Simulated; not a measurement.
**Pulling apart: C2, between Pd (111) faces with pyramids**

Aim: conductance and force as the electrodes are drawn apart.

Program: an electronic-structure code. Level of theory: DFT PBE, plane waves, PAW; relaxation of a junction, electrodes held but for their tips, in the first sound run; inputs show where later runs differ. Results are calculated unless marked as measured.

### Step 1. The structure

The cell holds 64 atoms: 62 Pd and 2 C. Cell: a = 8.358 Å, b = 8.358 Å, c = 25.489 Å, α = 90.0°, β = 90.0°, γ = 60.0°. Electrodes: Pd (111) 3x3 face with a four-atom pyramid; the apex atoms were set 5.335 Å apart. Regions: lower lead, 31 atoms (31 Pd); bridge, 2 atoms (2 C); upper lead, 31 atoms (31 Pd). The structure is stacked along c, and the current runs across the ab planes.

### Step 2. Relaxation of the scattering region, displacement 0 Å

The bridge and the electrodes' tips relax, while 54 atoms stay at the lead's spacing, so that the ends still repeat as a lead.

Contents of input.yaml:

```yaml
crystal:
  lattice:
    - [8.3580021536, 0.0, 0.0]
    - [4.1790010768, 7.2382421899, 0.0]
    - [0.0, 0.0, 25.489374137]
  atoms:
    - { symbol: Pd, position: [0.722222222, 0.722222222, 0.0] }
    - { symbol: Pd, position: [0.722222222, 0.055555556, 0.0] }
    - { symbol: Pd, position: [0.722222222, 0.388888889, 0.0] }
    - { symbol: Pd, position: [0.055555556, 0.722222222, 0.0] }
    - { symbol: Pd, position: [0.055555556, 0.055555556, 0.0] }
    - { symbol: Pd, position: [0.055555556, 0.388888889, 0.0] }
    - { symbol: Pd, position: [0.388888889, 0.722222222, 0.0] }
    - { symbol: Pd, position: [0.388888889, 0.055555556, 0.0] }
    - { symbol: Pd, position: [0.388888889, 0.388888889, 0.0] }
    - { symbol: Pd, position: [0.833333333, 0.833333333, 0.089243465] }
    - { symbol: Pd, position: [0.833333333, 0.166666667, 0.089243465] }
    - { symbol: Pd, position: [0.833333333, 0.5, 0.089243465] }
    - { symbol: Pd, position: [0.166666667, 0.833333333, 0.089243465] }
    - { symbol: Pd, position: [0.166666667, 0.166666667, 0.089243465] }
    - { symbol: Pd, position: [0.166666667, 0.5, 0.089243465] }
    - { symbol: Pd, position: [0.5, 0.833333333, 0.089243465] }
    - { symbol: Pd, position: [0.5, 0.166666667, 0.089243465] }
    - { symbol: Pd, position: [0.5, 0.5, 0.089243465] }
    - { symbol: Pd, position: [0.944444444, 0.944444444, 0.178486929] }
    - { symbol: Pd, position: [0.944444444, 0.277777778, 0.178486929] }
    - { symbol: Pd, position: [0.944444444, 0.611111111, 0.178486929] }
    - { symbol: Pd, position: [0.277777778, 0.944444444, 0.178486929] }
    - { symbol: Pd, position: [0.277777778, 0.277777778, 0.178486929] }
    - { symbol: Pd, position: [0.277777778, 0.611111111, 0.178486929] }
    - { symbol: Pd, position: [0.611111111, 0.944444444, 0.178486929] }
    - { symbol: Pd, position: [0.611111111, 0.277777778, 0.178486929] }
    - { symbol: Pd, position: [0.611111111, 0.611111111, 0.178486929] }
    - { symbol: Pd, position: [0.388888889, 0.388888889, 0.267730394] }
    - { symbol: Pd, position: [0.722222222, 0.388888889, 0.267730394] }
    - { symbol: Pd, position: [0.388888889, 0.722222222, 0.267730394] }
    - { symbol: Pd, position: [0.5, 0.5, 0.350726816] }
    - { symbol: C, position: [0.5, 0.5, 0.430858246] }
    - { symbol: C, position: [0.5, 0.5, 0.479898289] }
    - { symbol: Pd, position: [0.5, 0.5, 0.560029719] }
    - { symbol: Pd, position: [0.611111111, 0.611111111, 0.643026141] }
    - { symbol: Pd, position: [0.277777778, 0.611111111, 0.643026141] }
    - { symbol: Pd, position: [0.611111111, 0.277777778, 0.643026141] }
    - { symbol: Pd, position: [0.388888889, 0.388888889, 0.732269606] }
    - { symbol: Pd, position: [0.388888889, 0.722222222, 0.732269606] }
    - { symbol: Pd, position: [0.388888889, 0.055555556, 0.732269606] }
    - { symbol: Pd, position: [0.722222222, 0.388888889, 0.732269606] }
    - { symbol: Pd, position: [0.722222222, 0.722222222, 0.732269606] }
    - { symbol: Pd, position: [0.722222222, 0.055555556, 0.732269606] }
    - { symbol: Pd, position: [0.055555556, 0.388888889, 0.732269606] }
    - { symbol: Pd, position: [0.055555556, 0.722222222, 0.732269606] }
    - { symbol: Pd, position: [0.055555556, 0.055555556, 0.732269606] }
    - { symbol: Pd, position: [0.5, 0.5, 0.821513071] }
    - { symbol: Pd, position: [0.5, 0.833333333, 0.821513071] }
    - { symbol: Pd, position: [0.5, 0.166666667, 0.821513071] }
    - { symbol: Pd, position: [0.833333333, 0.5, 0.821513071] }
    - { symbol: Pd, position: [0.833333333, 0.833333333, 0.821513071] }
    - { symbol: Pd, position: [0.833333333, 0.166666667, 0.821513071] }
    - { symbol: Pd, position: [0.166666667, 0.5, 0.821513071] }
    - { symbol: Pd, position: [0.166666667, 0.833333333, 0.821513071] }
    - { symbol: Pd, position: [0.166666667, 0.166666667, 0.821513071] }
    - { symbol: Pd, position: [0.611111111, 0.611111111, 0.910756535] }
    - { symbol: Pd, position: [0.611111111, 0.944444444, 0.910756535] }
    - { symbol: Pd, position: [0.611111111, 0.277777778, 0.910756535] }
    - { symbol: Pd, position: [0.944444444, 0.611111111, 0.910756535] }
    - { symbol: Pd, position: [0.944444444, 0.944444444, 0.910756535] }
    - { symbol: Pd, position: [0.944444444, 0.277777778, 0.910756535] }
    - { symbol: Pd, position: [0.277777778, 0.611111111, 0.910756535] }
    - { symbol: Pd, position: [0.277777778, 0.944444444, 0.910756535] }
    - { symbol: Pd, position: [0.277777778, 0.277777778, 0.910756535] }
kpoints:
  mp_grid: { grid: [2, 2, 1] }
scf:
  occupations: { method: fermi_dirac, width: 0.1 }
hamiltonian:
  xc: pbe
relax:
  constraints:
    - { sites: [0, 1, 2, 3, 4, 5, 6, 7, 8, 9, 10, 11, 12, 13, 14, 15, 16, 17, 18, 19, 20, 21, 22, 23, 24, 25, 26, 37, 38, 39, 40, 41, 42, 43, 44, 45, 46, 47, 48, 49, 50, 51, 52, 53, 54, 55, 56, 57, 58, 59, 60, 61, 62, 63] }
  f_tol: 0.05
  max_steps: 45
```

Run with:

```sh
> dft run input.yaml --threads 16 --pin off --max-ram 61440MiB --backend cuda --events-out ev --progress --plain --runs-dir out --max-vram 78GiB
```

Numbers of over 12 decimals in the logs are rounded to 6 here.

The log of the run:

```text
Engine: dft, aarch64-unknown-linux-gnu
Pseudopotentials: kind: paw
Pseudopotential: Pd, paw, valence charge 18, recommended cutoff 420 eV (normal), Pd.paw
Pseudopotential: C, paw, valence charge 4, recommended cutoff 420 eV (normal), C.paw
Functional definition: PBE
  parameter kappa = 0.804
  parameter beta = 0.066725
  exchange = pbe_x(kappa = kappa, mu = beta*pi^2/3)
  correlation = pbe_c(beta = beta)
[...]
Crystal: 64 atoms, lattice volume = 1542.037 Å³
Basis set: ecut = 420 eV, 29965 PW (Γ), exchange–correlation on 120×120×360 points (8 copies of the dense FFT grid, shifted against one another)
Bands: 675, of which v1, the nominal top of the filled ones, is band 562 counted from 1 (561 counted from 0)
Symmetry: 12 space group operations
Space group: P-3m1 (ITA 164), of the structure as read, at distance tolerance 1.2e-4 Å
k-points: 2 of 4
Non-local potential: Pd, projectors of the file, l = 0: 2, l = 1: 2, l = 2: 2, l = 3: 1
Non-local potential: C, projectors of the file, l = 0: 2, l = 1: 2, l = 2: 1
PAW form: soft (Blöchl's): semilocal exchange-correlation on the pseudo side does not see the compensation charge
PAW one-centre angular grid: Pd, 590 points (default); XC on 64 Gauss nodes
PAW one-centre angular grid: C, 110 points (default); XC on 64 Gauss nodes
Initial density: superposition of atomic densities (neutral atoms: chi_scale 0, normalization atom), corrected by the library's trained network
Initial wavefunctions: pseudopotential atomic-orbital guess
[...]
Functional: x = pbe(κ = 0.804, μ = 0.219515), c = pbe(β = 0.066725)
SCF iter   1: F=—  HF=-432802.048033 eV  |F-HF|=—  |Δ(HF+E_count)|=         —  Δρ=2.09e-2  dr2=1.19e2  ethr=1.77e-3  ⟨swp⟩=6.5  Hψ=4922  notcnv=0  defer=121
preconditioner: auto → LDOS  [metal: Δε(μ)=0.010 eV  Ē_g=7.077 eV  σ=0.100 eV  W_gap=0.03  n_scr=434 (ndim 8)  ℏωp=23.7 eV  f_vac=0.329  D(μ)=128.84/eV (n_scr^D=1530)  β→1.0]
SCF iter   2: F=—  HF=-432801.254324 eV  |F-HF|=—  |Δ(HF+E_count)|=   7.94e-1  Δρ=1.25e-2  dr2=2.10e1  ethr=1.77e-3  ⟨swp⟩=2.0  Hψ=1581  notcnv=0  defer=137
[...]
SCF iter   9: F=-432801.004858 eV  HF=-432801.004906 eV  |F-HF|=4.84e-5  |Δ(HF+E_count)|=   1.22e-5  Δρ=2.52e-5  dr2=5.00e-5  ethr=5.56e-9  ⟨swp⟩=3.0  Hψ=4437  notcnv=0
SCF 1 converged in 9 iterations: F = -432801.004858 eV  dr2 = 5.00e-5
  greatest PAW one-centre occupation: 0.999 electrons in one spin orbital (limit 2), on the Pd atom at site 36 (counted from 0), in its partial waves of l = 0
relax step   1: F+E_penalty+E_count = -432801.00485781 eV  Δ(F+E_penalty+E_count) = +0.000e0 eV  max|allowed force component| = 3.152e0 eV/Å  Δτ_max = 0.0000 Å  (9 SCF iters, dr2 threshold 6.25e-5 eV, accepted)
[...]
iter 1 solved again at ethr=2.04e-3 eV; its pass at ethr=3.10e-3 eV (dr2=2.30e1 eV) is discarded
SCF iter   1: F=—  HF=-432801.451993 eV  |F-HF|=—  |Δ(HF+E_count)|=         —  Δρ=1.39e-2  dr2=2.17e1  ethr=2.04e-3  ⟨swp⟩=1.0  Hψ=4255  notcnv=0  defer=141
preconditioner: auto → LDOS  [metal: Δε(μ)=0.013 eV  Ē_g=7.237 eV  σ=0.100 eV  W_gap=0.03  n_scr=434 (ndim 8)  ℏωp=23.7 eV  f_vac=0.333  D(μ)=134.62/eV (n_scr^D=1592)  β→1.0]
SCF iter   2: F=—  HF=-432801.213909 eV  |F-HF|=—  |Δ(HF+E_count)|=   2.38e-1  Δρ=4.72e-3  dr2=8.29e-1  ethr=1.93e-3  ⟨swp⟩=2.0  Hψ=1512  notcnv=0  defer=141
[...]
SCF iter   9: F=-432801.174205 eV  HF=-432801.174251 eV  |F-HF|=4.63e-5  |Δ(HF+E_count)|=   6.87e-6  Δρ=3.43e-5  dr2=4.96e-5  ethr=8.90e-9  ⟨swp⟩=2.5  Hψ=4005  notcnv=0
SCF 2 converged in 9 iterations: F = -432801.174205 eV  dr2 = 4.96e-5
relax step   2: F+E_penalty+E_count = -432801.17420482 eV  Δ(F+E_penalty+E_count) = -1.693e-1 eV  max|allowed force component| = 1.381e0 eV/Å  Δτ_max = 0.1149 Å  (9 SCF iters, dr2 threshold 1.00e-4 eV, accepted)
[...]
iter 1 solved again at ethr=1.20e-4 eV; its pass at ethr=3.10e-3 eV (dr2=1.35e0 eV) is discarded
[...]
SCF iter   8: F=-432801.270723 eV  HF=-432801.270739 eV  |F-HF|=1.55e-5  |Δ(HF+E_count)|=   8.78e-6  Δρ=2.36e-5  dr2=1.76e-5  ethr=8.90e-9  ⟨swp⟩=2.0  Hψ=3825  notcnv=0
SCF 3 converged in 8 iterations: F = -432801.270723 eV  dr2 = 1.76e-5
[...]
relax step   3: F+E_penalty+E_count = -432801.27072302 eV  Δ(F+E_penalty+E_count) = -9.652e-2 eV  max|allowed force component| = 3.627e-1 eV/Å  Δτ_max = 0.0453 Å  (8 SCF iters, dr2 threshold 1.00e-4 eV, accepted)
[...]
relax step   4: F+E_penalty+E_count = -432801.27313816 eV  Δ(F+E_penalty+E_count) = -2.415e-3 eV  max|allowed force component| = 1.127e-2 eV/Å  Δτ_max = 0.0050 Å  (7 SCF iters, dr2 threshold 9.07e-6 eV, accepted)
[...]
SCF 5 converged in 5 iterations: F = -432801.273145 eV  dr2 = 5.89e-8
relax step   5: F+E_penalty+E_count = -432801.27314541 eV  Δ(F+E_penalty+E_count) = -7.253e-6 eV  max|allowed force component| = 8.074e-3 eV/Å  Δτ_max = 0.0000 Å  (5 SCF iters, accepted)
SCF converged after 5 iterations
[...]
- { symbol: Pd, position: [0.055556, 0.055556, 1.4062501163536467e-10] }
    - { symbol: Pd, position: [0.055556, 0.388889, 1.4062501163536467e-10] }
    - { symbol: Pd, position: [0.388889, 0.722222, 1.4062501163536467e-10] }
    - { symbol: Pd, position: [0.388889, 0.055556, 1.4062501163536467e-10] }
    - { symbol: Pd, position: [0.388889, 0.388889, 1.4062501163536467e-10] }
    - { symbol: Pd, position: [0.833333, 0.833333, 0.089243] }
    - { symbol: Pd, position: [0.833333333, 0.166667, 0.089243] }
    - { symbol: Pd, position: [0.833333, 0.5, 0.089243] }
    - { symbol: Pd, position: [0.166666667, 0.833333, 0.089243] }
    - { symbol: Pd, position: [0.166667, 0.166667, 0.089243] }
    - { symbol: Pd, position: [0.166666667, 0.5, 0.089243] }
    - { symbol: Pd, position: [0.500000, 0.833333, 0.089243] }
    - { symbol: Pd, position: [0.5, 0.166667, 0.089243] }
    - { symbol: Pd, position: [0.500000, 0.5, 0.089243] }
    - { symbol: Pd, position: [0.944444, 0.944444, 0.178487] }
    - { symbol: Pd, position: [0.944444, 0.277778, 0.178487] }
    - { symbol: Pd, position: [0.944444, 0.611111, 0.178487] }
    - { symbol: Pd, position: [0.277778, 0.944444, 0.178487] }
    - { symbol: Pd, position: [0.277777778, 0.277778, 0.178487] }
    - { symbol: Pd, position: [0.277778, 0.611111, 0.178487] }
    - { symbol: Pd, position: [0.611111, 0.944444, 0.178487] }
    - { symbol: Pd, position: [0.611111111, 0.277778, 0.178487] }
    - { symbol: Pd, position: [0.611111111, 0.611111, 0.178487] }
    - { symbol: Pd, position: [0.392185, 0.392185, 0.265678] }
    - { symbol: Pd, position: [0.715629, 0.392185, 0.265678] }
    - { symbol: Pd, position: [0.392185, 0.715629, 0.265678] }
    - { symbol: Pd, position: [0.500000, 0.5, 0.353722] }
    - { symbol: C, position: [0.500000, 0.5, 0.429958] }
    - { symbol: C, position: [0.500000, 0.5, 0.480799] }
    - { symbol: Pd, position: [0.500000, 0.5, 0.557035] }
    - { symbol: Pd, position: [0.607815, 0.607815, 0.645079] }
    - { symbol: Pd, position: [0.284371, 0.607815, 0.645079] }
    - { symbol: Pd, position: [0.607815, 0.284371, 0.645079] }
    - { symbol: Pd, position: [0.388889, 0.388889, 0.732270] }
    - { symbol: Pd, position: [0.388889, 0.722222, 0.732270] }
    - { symbol: Pd, position: [0.388889, 0.055556, 0.732270] }
    - { symbol: Pd, position: [0.722222, 0.388889, 0.732270] }
    - { symbol: Pd, position: [0.722222, 0.722222, 0.732270] }
    - { symbol: Pd, position: [0.722222222, 0.055556, 0.732270] }
    - { symbol: Pd, position: [0.055556, 0.388889, 0.732270] }
    - { symbol: Pd, position: [0.055556, 0.722222, 0.732270] }
    - { symbol: Pd, position: [0.055556, 0.055556, 0.732270] }
[...]
- { symbol: Pd, position: [0.166666667, 0.5, 0.821513] }
    - { symbol: Pd, position: [0.166666667, 0.833333, 0.821513] }
    - { symbol: Pd, position: [0.166667, 0.166667, 0.821513] }
    - { symbol: Pd, position: [0.611111111, 0.611111, 0.910757] }
    - { symbol: Pd, position: [0.611111, 0.944444, 0.910757] }
    - { symbol: Pd, position: [0.611111111, 0.277778, 0.910757] }
    - { symbol: Pd, position: [0.944444, 0.611111, 0.910757] }
    - { symbol: Pd, position: [0.944444, 0.944444, 0.910757] }
    - { symbol: Pd, position: [0.944444, 0.277778, 0.910757] }
    - { symbol: Pd, position: [0.277778, 0.611111, 0.910757] }
    - { symbol: Pd, position: [0.277778, 0.944444, 0.910757] }
    - { symbol: Pd, position: [0.277777778, 0.277778, 0.910757] }
```

Elapsed: 6.5 s, on 1 × NVIDIA GB200 with 16 threads of Arm Neoverse V2, shared host; peak memory 1.7 GiB; 14 s of CPU time.

The steps of the relaxation:

| step | energy less that of the first step (eV) | largest force component (eV/Å) |
| --- | --- | --- |
| 1 | 0.0000 | 3.1524 |
| 2 | -0.1693 | 1.3810 |
| 3 | -0.2659 | 0.3627 |
| 4 | -0.2683 | 0.0113 |
| 5 | -0.2683 | 0.0081 |

Forces are held to the 12 operations that the run works with; a distortion that breaks them can't arise in this run.

The atoms that moved most (Å):

```
atom      dx      dy      dz  length
Pd31   0.000   0.000   0.076   0.076
Pd34   0.000   0.000  -0.076   0.076
Pd37   0.000   0.048   0.052   0.071
Pd36   0.041  -0.024   0.052   0.071
Pd35  -0.041  -0.024   0.052   0.071
Pd28   0.041   0.024  -0.052   0.071
Pd29  -0.041   0.024  -0.052   0.071
Pd30   0.000  -0.048  -0.052   0.071
```

Numbers from this step:

- energy at zero smearing: -432799.1230 eV

The largest force component on a free atom ends at 0.008 eV/Å, under the limit of 0.05. The apex atoms end 5.18 Å apart, and their nearest bridge atoms lie at 1.94 Å (Pd–C) and 1.94 Å (Pd–C).

[end of part 1 of 6]

[Logs are printed without paths, hosts, clocks, repeated set-up lines and the standing remarks that a program may print on its own settings, such as how far it seeks lower states.]

[Hosts, paths, dates, database ids (printed as entryN), source tags and the programs' standing remarks are cut or masked in the printed files.]
